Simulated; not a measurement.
# Stack of 2H-NbS2 under blue phosphorene, shifted by a third of the diagonal in a perpendicular field

Wanted: the out-of-plane response of the stack of 2H-NbS2 under blue phosphorene, shifted by a third of the diagonal. A positive field points along +c.

Method: plane-wave DFT, PBE-D3(BJ), built-in PAW.

### 1. The starting structure

The cell holds 5 atoms: 2 S, 1 Nb and 2 P. Its edges and angles: a = 3.310 Å, b = 3.310 Å, c = 46.365 Å, α = 90.0°, β = 90.0°, γ = 120.0°. Regions: layer 1: 2H-NbS2, 3 atoms (2 S and 1 Nb); layer 2: blue phosphorene, 2 atoms (2 P). Vacuum lies along c.

### 2. Relaxation

The starting cell is a guess, so the in-plane lattice and the atoms are relaxed first, with the slab cut off from its images along the normal.

input.yaml reads:

```yaml
crystal:
  lattice:
    - [3.31, 0.0, 0.0]
    - [-1.655, 2.8665440865, 0.0]
    - [0.0, 0.0, 46.3648053561]
  atoms:
    - { symbol: S, position: [0.3333333333, 0.6666666667, 0.4173424185] }
    - { symbol: Nb, position: [0.0, 0.0, 0.4531972585], spin: 1.0 }
    - { symbol: S, position: [0.3333333333, 0.6666666667, 0.4890520985] }
    - { symbol: P, position: [0.0, 0.0, 0.5559131578] }
    - { symbol: P, position: [0.6666666667, 0.3333333333, 0.5826575815] }
  periodic: [true, true, false]
magnetization:
  spin_polarized: true
kpoints:
  mp_grid: { grid: [12, 12, 1] }
hamiltonian:
  xc: pbe
  dispersion: d3bj
scf:
  occupations: { method: fermi_dirac, width: 0.05 }
  convergence: { dr2_threshold: 1.0e-09 }
relax:
  f_tol: 0.004
  max_steps: 90
  cell: {}
output:
  write_potential: true
  write_density: true
  volumetric_format: npy
```

Launch:

```console
$ dft run input.yaml --threads 4 --pin off --max-ram 6144MiB --backend cpu --events-out ev --progress --plain --runs-dir out
```

Numbers of over 12 decimals in the logs are rounded to 6 here.

The log of the run:

```text
Warning: relax.cell: scf.convergence.dr2_threshold = 1e-9 eV is looser than the 1.60233120873e-10 eV advised for a relaxation that steers and ends on the stress (1e-10 eV for each atom of the cell: 5, times the square of relax.cell.stress_2d_tol = 0.05 N/m over 17.7 Å (the atoms' height at the walk's start and 5 Å past either face), 2.830e-2 GPa, over a crystal's default 0.05). What an SCF threshold leaves in a stress goes as its square root, and in the free energy as the threshold itself, and one threshold admits the most on a small cell: [figures from the program's tests cut] Set scf.convergence.dr2_threshold to 1.60233120873e-10 eV or tighter. [rest of the remark cut]
Engine: dft, aarch64-unknown-linux-gnu
Pseudopotentials: kind: paw
Pseudopotential: S, paw, valence charge 6, recommended cutoff 420 eV (normal), S.paw
Pseudopotential: Nb, paw, valence charge 13, recommended cutoff 420 eV (normal), Nb.paw
Pseudopotential: P, paw, valence charge 5, recommended cutoff 420 eV (normal), P.paw
Functional definition: PBE
  parameter kappa = 0.804
  parameter beta = 0.066725
  exchange = pbe_x(kappa = kappa, mu = beta*pi^2/3)
  correlation = pbe_c(beta = beta)
Crystal: 5 atoms, lattice volume = 439.921 Å³
Basis set: ecut = 420 eV, 8759 PW (Γ), exchange–correlation on 48×48×640 points (8 copies of the dense FFT grid, shifted against one another)
Bands: 23, of which v1, the nominal top of the filled ones, is band 18 counted from 1 (17 counted from 0)
Symmetry: 6 space group operations
Space group: P3m1 (ITA 156), of the structure as read, at distance tolerance 7.6e-5 Å
Magnetic group: BNS 156.49 (UNI 1279), of the structure as read, at distance tolerance 7.6e-5 Å
k-points: 19 of 144 (time reversal used)
Non-local potential: S, projectors of the file, l = 0: 2, l = 1: 2, l = 2: 2
Non-local potential: Nb, projectors of the file, l = 0: 3, l = 1: 2, l = 2: 2, l = 3: 1
Non-local potential: P, projectors of the file, l = 0: 2, l = 1: 2, l = 2: 2
PAW form: soft (Blöchl's): semilocal exchange-correlation on the pseudo side does not see the compensation charge
PAW one-centre angular grid: S, 110 points (default); XC on 64 Gauss nodes
PAW one-centre angular grid: Nb, 590 points (default); XC on 64 Gauss nodes
PAW one-centre angular grid: P, 110 points (default); XC on 64 Gauss nodes
Starting moments: Σ|m| = 1 μB on 1 of 5 sites
Initial wavefunctions: pseudopotential atomic-orbital guess
Functional: x = pbe(κ = 0.804, μ = 0.219515), c = pbe(β = 0.066725)
SCF iter   1: F=—  HF=-7873.010974 eV  |F-HF|=—  |Δ(HF+E_count)|=         —  Δρ=1.52e-2 (↑1.52e-2 ↓1.27e-2)  dr2=5.95e0  dr2_m=3.49e-2  M=0.584 μB ∫|m|=0.767 μB  β_m=0.30  ethr=3.10e-3  ⟨swp⟩=15.1  Hψ=7948  notcnv=0
Mixer restart at iter 1: flushing history
preconditioner: auto → LDOS  [metal: Δε(μ)=0.076 eV  Ē_g=8.283 eV  σ=0.050 eV  W_gap=0.34  n_scr=26 (ndim 8)  ℏωp=9.2 eV  f_vac=0.741  D(μ)=3.44/eV (n_scr^D=16)]
spin=Collinear: LDOS preconditioning applied to the charge; magnetization (m = ρ↑ − ρ↓) channel mixes plain (no charge-response kernel on spin).
SCF iter   2: F=—  HF=-7872.455305 eV  |F-HF|=—  |Δ(HF+E_count)|=   5.56e-1  Δρ=9.33e-3 (↑9.33e-3 ↓7.91e-3)  dr2=2.25e0  dr2_m=1.69e-2  M=0.571 μB ∫|m|=0.744 μB  β_m=0.49  ethr=3.10e-3  ⟨swp⟩=3.7  Hψ=2027  notcnv=0  defer=33
SCF iter   3: F=—  HF=-7872.329744 eV  |F-HF|=—  |Δ(HF+E_count)|=   1.26e-1  Δρ=2.59e-3 (↑2.47e-3 ↓2.59e-3)  dr2=1.85e-1  dr2_m=2.57e-3  M=0.530 μB ∫|m|=0.657 μB  β_m=0.63  ethr=3.10e-3  ⟨swp⟩=3.9  Hψ=2182  notcnv=0  defer=37
SCF iter   4: F=—  HF=-7872.351481 eV  |F-HF|=—  |Δ(HF+E_count)|=         —  Δρ=1.02e-3 (↑1.02e-3 ↓9.00e-4)  dr2=1.54e-2  dr2_m=3.10e-3  M=0.442 μB ∫|m|=0.509 μB  β_m=0.63  ethr=5.28e-4  ⟨swp⟩=2.5  Hψ=1632  notcnv=0  defer=37
SCF iter   5: F=—  HF=-7872.353640 eV  |F-HF|=—  |Δ(HF+E_count)|=   2.16e-3  Δρ=6.19e-4 (↑5.58e-4 ↓6.19e-4)  dr2=7.96e-4  dr2_m=1.19e-3  M=0.415 μB ∫|m|=0.461 μB  β_m=0.82  ethr=4.41e-5  ⟨swp⟩=2.9  Hψ=1799  notcnv=0  defer=37
SCF iter   6: F=—  HF=-7872.355064 eV  |F-HF|=—  |Δ(HF+E_count)|=   1.42e-3  Δρ=3.78e-4 (↑3.51e-4 ↓3.78e-4)  dr2=2.76e-3  dr2_m=4.78e-4  M=0.369 μB ∫|m|=0.402 μB  β_m=0.82  ethr=2.27e-6  ⟨swp⟩=3.6  Hψ=2111  notcnv=0  defer=37
SCF iter   7: F=—  HF=-7872.355690 eV  |F-HF|=—  |Δ(HF+E_count)|=   6.26e-4  Δρ=3.24e-4 (↑3.04e-4 ↓3.24e-4)  dr2=2.64e-3  dr2_m=2.94e-4  M=0.332 μB ∫|m|=0.358 μB  β_m=0.65  ethr=2.27e-6  ⟨swp⟩=3.2  Hψ=1815  notcnv=0  defer=37
SCF iter   8: F=—  HF=-7872.355722 eV  |F-HF|=—  |Δ(HF+E_count)|=   3.17e-5  Δρ=2.49e-4 (↑2.31e-4 ↓2.49e-4)  dr2=6.65e-5  dr2_m=2.25e-4  M=0.297 μB ∫|m|=0.319 μB  β_m=0.69  ethr=2.27e-6  ⟨swp⟩=3.1  Hψ=1762  notcnv=0  defer=37
SCF iter   9: F=—  HF=-7872.356450 eV  |F-HF|=—  |Δ(HF+E_count)|=   7.29e-4  Δρ=2.13e-4 (↑2.04e-4 ↓2.13e-4)  dr2=4.60e-5  dr2_m=1.71e-4  M=0.228 μB ∫|m|=0.245 μB  β_m=0.50  ethr=1.90e-7  ⟨swp⟩=4.0  Hψ=2152  notcnv=0  defer=37
SCF iter  10: F=—  HF=-7872.357234 eV  |F-HF|=—  |Δ(HF+E_count)|=   7.84e-4  Δρ=1.67e-4 (↑1.58e-4 ↓1.67e-4)  dr2=1.91e-5  dr2_m=1.02e-4  M=0.144 μB ∫|m|=0.154 μB  β_m=0.16  ethr=1.32e-7  ⟨swp⟩=4.2  Hψ=2381  notcnv=0  defer=35
SCF iter  11: F=—  HF=-7872.357647 eV  |F-HF|=—  |Δ(HF+E_count)|=   4.13e-4  Δρ=1.12e-4 (↑1.06e-4 ↓1.12e-4)  dr2=1.82e-5  dr2_m=4.37e-5  M=0.090 μB ∫|m|=0.097 μB  β_m=0.67  ethr=5.45e-8  ⟨swp⟩=4.4  Hψ=2504  notcnv=0  defer=34
SCF iter  12: F=—  HF=-7872.357919 eV  |F-HF|=—  |Δ(HF+E_count)|=   2.72e-4  Δρ=9.42e-5 (↑8.69e-5 ↓9.42e-5)  dr2=6.62e-5  dr2_m=3.01e-5  M=-0.039 μB ∫|m|=0.043 μB  β_m=0.67  ethr=5.21e-8  ⟨swp⟩=4.7  Hψ=2837  notcnv=0  defer=35
SCF iter  13: F=—  HF=-7872.357911 eV  |F-HF|=—  |Δ(HF+E_count)|=   7.65e-6  Δρ=6.52e-5 (↑5.86e-5 ↓6.52e-5)  dr2=1.31e-5  dr2_m=1.51e-5  M=0.040 μB ∫|m|=0.044 μB  β_m=0.63  ethr=5.21e-8  ⟨swp⟩=4.8  Hψ=2798  notcnv=0  defer=34
SCF iter  14: F=—  HF=-7872.357967 eV  |F-HF|=—  |Δ(HF+E_count)|=   5.60e-5  Δρ=1.65e-5 (↑1.50e-5 ↓1.65e-5)  dr2=4.41e-7  dr2_m=9.85e-7  M=0.011 μB ∫|m|=0.013 μB  β_m=0.68  ethr=3.75e-8  ⟨swp⟩=3.6  Hψ=1915  notcnv=0  defer=34
SCF iter  15: F=—  HF=-7872.357973 eV  |F-HF|=—  |Δ(HF+E_count)|=   5.46e-6  Δρ=3.21e-6 (↑3.21e-6 ↓2.85e-6)  dr2=2.05e-7  dr2_m=2.70e-8  M=-0.000 μB ∫|m|=0.000 μB  β_m=0.69  ethr=1.26e-9  ⟨swp⟩=5.5  Hψ=3107  notcnv=0  defer=34
SCF iter  16: F=—  HF=-7872.357973 eV  |F-HF|=—  |Δ(HF+E_count)|=   6.44e-8  Δρ=4.84e-6 (↑4.39e-6 ↓4.84e-6)  dr2=2.04e-7  dr2_m=7.86e-8  M=-0.002 μB ∫|m|=0.002 μB  β_m=0.72  ethr=5.85e-10  ⟨swp⟩=2.9  Hψ=1725  notcnv=0  defer=34
[...]
relax step   4: F+E_penalty+E_count = -7872.52605921 eV  Δ(F+E_penalty+E_count) = -1.828e-3 eV  max|allowed force component| = 1.220e-1 eV/Å  Δτ_max = 0.1204 Å  P = +0.045 N/m  Ω = 435.012 Å³  energy of the carried Pulay correction = +1.079e-4 eV  fix = [c, alpha, beta]  reactions: c +0.000 N/m  (15 SCF iters, accepted)
[...]
relax step   5: F+E_penalty+E_count = -7872.52797818 eV  Δ(F+E_penalty+E_count) = -1.919e-3 eV  max|allowed force component| = 5.014e-2 eV/Å  Δτ_max = 0.0593 Å  P = -0.129 N/m  Ω = 435.474 Å³  energy of the carried Pulay correction = +9.774e-5 eV  fix = [c, alpha, beta]  reactions: c -0.000 N/m  (12 SCF iters, accepted)
[...]
relax step   6: F+E_penalty+E_count = -7872.52815726 eV  Δ(F+E_penalty+E_count) = -1.791e-4 eV  max|allowed force component| = 7.320e-3 eV/Å  Δτ_max = 0.0044 Å  P = -0.020 N/m  Ω = 434.866 Å³  energy of the carried Pulay correction = +1.112e-4 eV  fix = [c, alpha, beta]  reactions: c -0.000 N/m  (10 SCF iters, accepted)
[...]
relax step   7: F+E_penalty+E_count = -7872.52816097 eV  Δ(F+E_penalty+E_count) = -3.714e-6 eV  max|allowed force component| = 3.090e-3 eV/Å  Δτ_max = 0.0008 Å  P = -0.004 N/m  Ω = 434.810 Å³  energy of the carried Pulay correction = +1.124e-4 eV  fix = [c, alpha, beta]  reactions: c -0.000 N/m  (6 SCF iters, accepted)
Initial wavefunctions: pseudopotential atomic-orbital guess (no wavefunctions were taken with the density)
iter 1 solved again at ethr=8.24e-8 eV; its pass at ethr=3.10e-3 eV (dr2=2.88e-5 eV) is discarded
SCF iter   1: F=—  HF=-7872.528096 eV  |F-HF|=—  |Δ(HF+E_count)|=         —  Δρ=2.70e-6 (↑2.70e-6 ↓2.70e-6)  dr2=2.53e-8  dr2_m=1.28e-11  M=0.000 μB ∫|m|=0.000 μB  β_m=0.65  ethr=8.24e-8  ⟨swp⟩=6.6  Hψ=12990  notcnv=0
spin=Collinear: LDOS preconditioning applied to the charge; magnetization (m = ρ↑ − ρ↓) channel mixes plain (no charge-response kernel on spin).
SCF iter   2: F=—  HF=-7872.528050 eV  |F-HF|=—  |Δ(HF+E_count)|=   4.61e-5  Δρ=9.14e-7 (↑9.14e-7 ↓9.12e-7)  dr2=4.38e-9  dr2_m=9.41e-12  M=0.000 μB ∫|m|=0.000 μB  β_m=0.55  ethr=7.24e-11  ⟨swp⟩=4.7  Hψ=2882  notcnv=0
SCF iter   3: F=—  HF=-7872.528050 eV  |F-HF|=—  |Δ(HF+E_count)|=   9.05e-9  Δρ=2.98e-7 (↑2.93e-7 ↓2.98e-7)  dr2=2.64e-10  dr2_m=1.13e-11  M=0.000 μB ∫|m|=0.000 μB  β_m=0.58  ethr=1.25e-11  ⟨swp⟩=3.4  Hψ=1791  notcnv=0
SCF iter   4: F=-7872.528050 eV  HF=-7872.528050 eV  |F-HF|=1.09e-9  |Δ(HF+E_count)|=   2.49e-9  Δρ=9.39e-8 (↑6.72e-8 ↓9.39e-8)  dr2=1.64e-10  dr2_m=4.15e-12  M=0.000 μB ∫|m|=0.000 μB  ethr=1.00e-12  ⟨swp⟩=11.5  Hψ=7427  notcnv=0
the starting moments were not kept: the SCF closed with an absolute magnetisation of 5.0e-5 μB, where they sum to 1 μB in size (1 site). That is at most 0.1 of that sum. Measured as dr2_m measures the in/out step, that magnetisation stands 3.6e-10 eV from none, at or under the dr2_threshold of 1.0e-9 eV: it is no larger than a step whose dr2_m would equal this threshold.
SCF 8 converged in 4 iterations: F = -7872.528050 eV  dr2 = 1.64e-10
relax step   8: F+E_penalty+E_count = -7872.52805005 eV  Δ(F+E_penalty+E_count) = +1.109e-4 eV  max|allowed force component| = 3.084e-3 eV/Å  Δτ_max = 0.0000 Å  P = -0.005 N/m  Ω = 434.810 Å³  fix = [c, alpha, beta]  reactions: c -0.000 N/m  stress off target by 4.86e-3 N/m on what of the cell is left free  SCF on the basis re-selected at this cell (its energy is not comparable with the rows above)  (4 SCF iters)
basis re-selected at this cell: Δ(F+E_penalty+E_count) = +1.109e-4 eV, ΔP = -0.001 N/m vs the last step (what re-selecting the basis moved, of the pressure what is left beyond the Pulay correction that the steps carried, after the strain that the cell walked since its last selection, with what the two solves' SCF thresholds leave and, on support functions, any second-order correction that the steps lacked; it is no m [...]
WARN: The output density's exchange-correlation potential varies sharply where the density is thin. Do not read a vacuum level from v_tot or v_xc, or from such a field of the output density. On a cell that repeats whose density bears no net charge and no dipole along the vacuum's axis use v_es (v_loc + v_h of the components); under efield.dipole_correction with no amplitude use v_es + v_field, which holds any externa [...]
SCF converged after 4 iterations
Magnetization: 0.0000 μB (17.5000 up, 17.5000 down)
Absolute magnetization: 0.0001 μB (∫|ρ↑−ρ↓|, with the PAW one-centre terms)
Spin contamination: 0.0000 ħ² per cell (⟨S²⟩ above its minimum at these occupations)
Per-site moments (μB) at R_I (Å): [(3.2507960581232185e-6, 1.020024), (2.2945792853325963e-5, 1.016813), (3.7911188297697813e-7, 1.016813), (-2.0114528962050694e-7, 0.932827), (3.393827861405318e-8, 0.932827)]
Free energy (F): -7872.528050 eV
Harris-Foulkes:  -7872.528050 eV  (|F-HF|=1.09e-9)
Internal energy: -7872.500642 eV  (E = F + TS)
E sigma→0 (E₀):  -7872.514346 eV
Entropy (-TS):   -0.027408 eV (-5.482 meV/atom)
Fermi energy:    -5.841762 eV
--- Per-component energies (eV) ---
  E_band       = -641.993196
  E_kinetic    = 748.665218
  E_local      = -105278.224049  (includes V_loc(G=0)·N_el)
  E_nonlocal   = 243.304779
  E_hartree    = 52142.732030
  E_xc         = -492.815112
  E_vxc        = -509.473033  (∫ρ·V_xc dr)
  E_paw        = -5412.154111  (= ΣΔE_a)
  E_vpaw       = -131.728471  (= ΣTr[D̂ρ^β])
  E_aug_tail   = 0.000016  (compensation charges beyond the density's cutoff)
  E_ewald      = 50177.684078
  E_disp       = -1.693491  (pairwise vdW)
  E_smearing   = -0.027408  (= −TS)
  E_closure    = 0.000000  (closes the sum)
  Σ components = -7872.528050   (vs F -7872.528050, Δ=0.00e0)
--- Forces (eV/Å), atoms counted from 1 ---
  atom   1  S      0.00000000    -0.00000000    -0.00190875
  atom   2  Nb     0.00000000    -0.00000000     0.00308439
  atom   3  S      0.00000000    -0.00000000    -0.00121981
  atom   4  P      0.00000000     0.00000000     0.00108105
  atom   5  P      0.00000000    -0.00000000    -0.00103735
  max |Σ_I F_I| component: 4.74e-7 eV/Å
--- 2D stress c σ (N/m, compression-positive) ---
       -0.004860       0.000000      -0.000000
        0.000000      -0.004860       0.000000
       -0.000000       0.000000      -0.000000
  P = ½ c Tr σ = -0.0049 N/m
--- Band table (eV; the first three rows and the last of 38) ---
  k-point 0 ↑: bands = [... 14 lower, -6.6748, -6.6748, -5.9980, -4.6464, -2.8527, -2.8527, -2.7595, -2.6718, ... 1 higher]
  k-point 1 ↑: bands = [... 14 lower, -7.0066, -6.9141, -5.9476, -4.8113, -2.9584, -2.7892, -2.7826, -2.7311, ... 1 higher]
  k-point 2 ↑: bands = [... 14 lower, -7.4217, -7.0453, -5.9444, -5.3194, -3.5186, -2.9069, -2.9026, -2.6662, ... 1 higher]
  k-point 18 ↓: bands = [... 14 lower, -8.1508, -7.7640, -7.7010, -5.2468, -4.0553, -3.4615, -2.3512, -1.5246, ... 1 higher]
  the weakly bound empty levels are not read free of the cell's end (no_gap_told)
--- Relaxed structure (7 steps of the walk, 7 accepted, 1 SCFs on fresh bases) ---
  F+E_penalty+E_count = -7872.52805005 eV   max|allowed force component| = 3.084e-3 eV/Å   (the final SCF, on the basis selected at the relaxed cell)
  cell:  # Å, volume = 434.8102 Å³
    - [3.290715, 0, 0]
    - [-1.645358, 2.849843, 0]
    - [0, 0, 46.3648053561]
  atoms:
    - { symbol: S, position: [0.333333, 0.666667, 0.423394] }
    - { symbol: Nb, position: [-4.7750393412811716e-18, -2.368475786026405e-17, 0.457531] }
    - { symbol: S, position: [0.333333, 0.666667, 0.491404] }
    - { symbol: P, position: [-2.920402585719092e-17, -2.3684757860264046e-17, 0.549690] }
    - { symbol: P, position: [0.666667, 0.333333, 0.576143] }
```

The job ended after 2 min (4 threads of Arm Neoverse V1, shared host; peak memory 0.92 GiB; 7.9 min of CPU time).

Step by step:

```csv
step,energy less that of the first step (eV),largest force component (eV/Å),volume (Å³)
1,0.0000,1.3537,439.92
2,-0.0646,1.2281,438.99
3,-0.1663,0.2240,434.77
4,-0.1681,0.1220,435.01
5,-0.1700,0.0501,435.47
6,-0.1702,0.0073,434.87
7,-0.1702,0.0031,434.81
8*,-0.1701,0.0031,434.81
```

Relaxation steps marked * repeat the geometry before them on a plane-wave basis chosen anew for their cell, so energy and pressure can jump there.

Forces are held to the 6 operations that the run works with; a distortion that breaks them can't arise in this run.

| cell as run | before | after | change |
| --- | --- | --- | --- |
| a (Å) | 3.310 | 3.291 | -0.6 % |
| b (Å) | 3.310 | 3.291 | -0.6 % |

The atoms that moved most (Å, along periodic axes as changes of fractional coordinates times the final cell, across vacuum about the mean position):

```
atom     dx     dy      dz  length
  P5  0.000  0.000  -0.302   0.302
  P4  0.000  0.000  -0.289   0.289
  S1  0.000  0.000   0.281   0.281
 Nb2  0.000  0.000   0.201   0.201
  S3  0.000  0.000   0.109   0.109
```

The relaxed structure:

```cif
data_structure
_symmetry_space_group_name_H-M 'P 1'
_symmetry_Int_Tables_number 1
_cell_length_a 3.2907
_cell_length_b 3.2907
_cell_length_c 46.3648
_cell_angle_alpha 90.000
_cell_angle_beta 90.000
_cell_angle_gamma 120.000
_cell_volume 434.81
loop_
_atom_site_label
_atom_site_type_symbol
_atom_site_fract_x
_atom_site_fract_y
_atom_site_fract_z
_atom_site_occupancy
S1 S 0.33333 0.66667 0.42339 1
Nb2 Nb 0.00000 0.00000 0.45753 1
S3 S 0.33333 0.66667 0.49140 1
P4 P 0.00000 0.00000 0.54969 1
P5 P 0.66667 0.33333 0.57614 1
```

This step gave:

```
energy at zero smearing : -7872.5143 eV
```

The lattice constant a goes from 3.310 to 3.291 Å.

(Part 1 of 4 ends here.)

[Logs are printed without paths, hosts, clocks, repeated set-up lines and the standing remarks that a program may print on its own settings, such as how far it seeks lower states.]

[Hosts, paths, dates, database ids (printed as entryN), source tags and the programs' standing remarks are cut or masked in the printed files.]

[Maps of the electrostatic potential energy from the program leave out the sawtooth potential of an applied field or a dipole correction, so their vacuum need not be flat; planar profiles and work functions include it.]
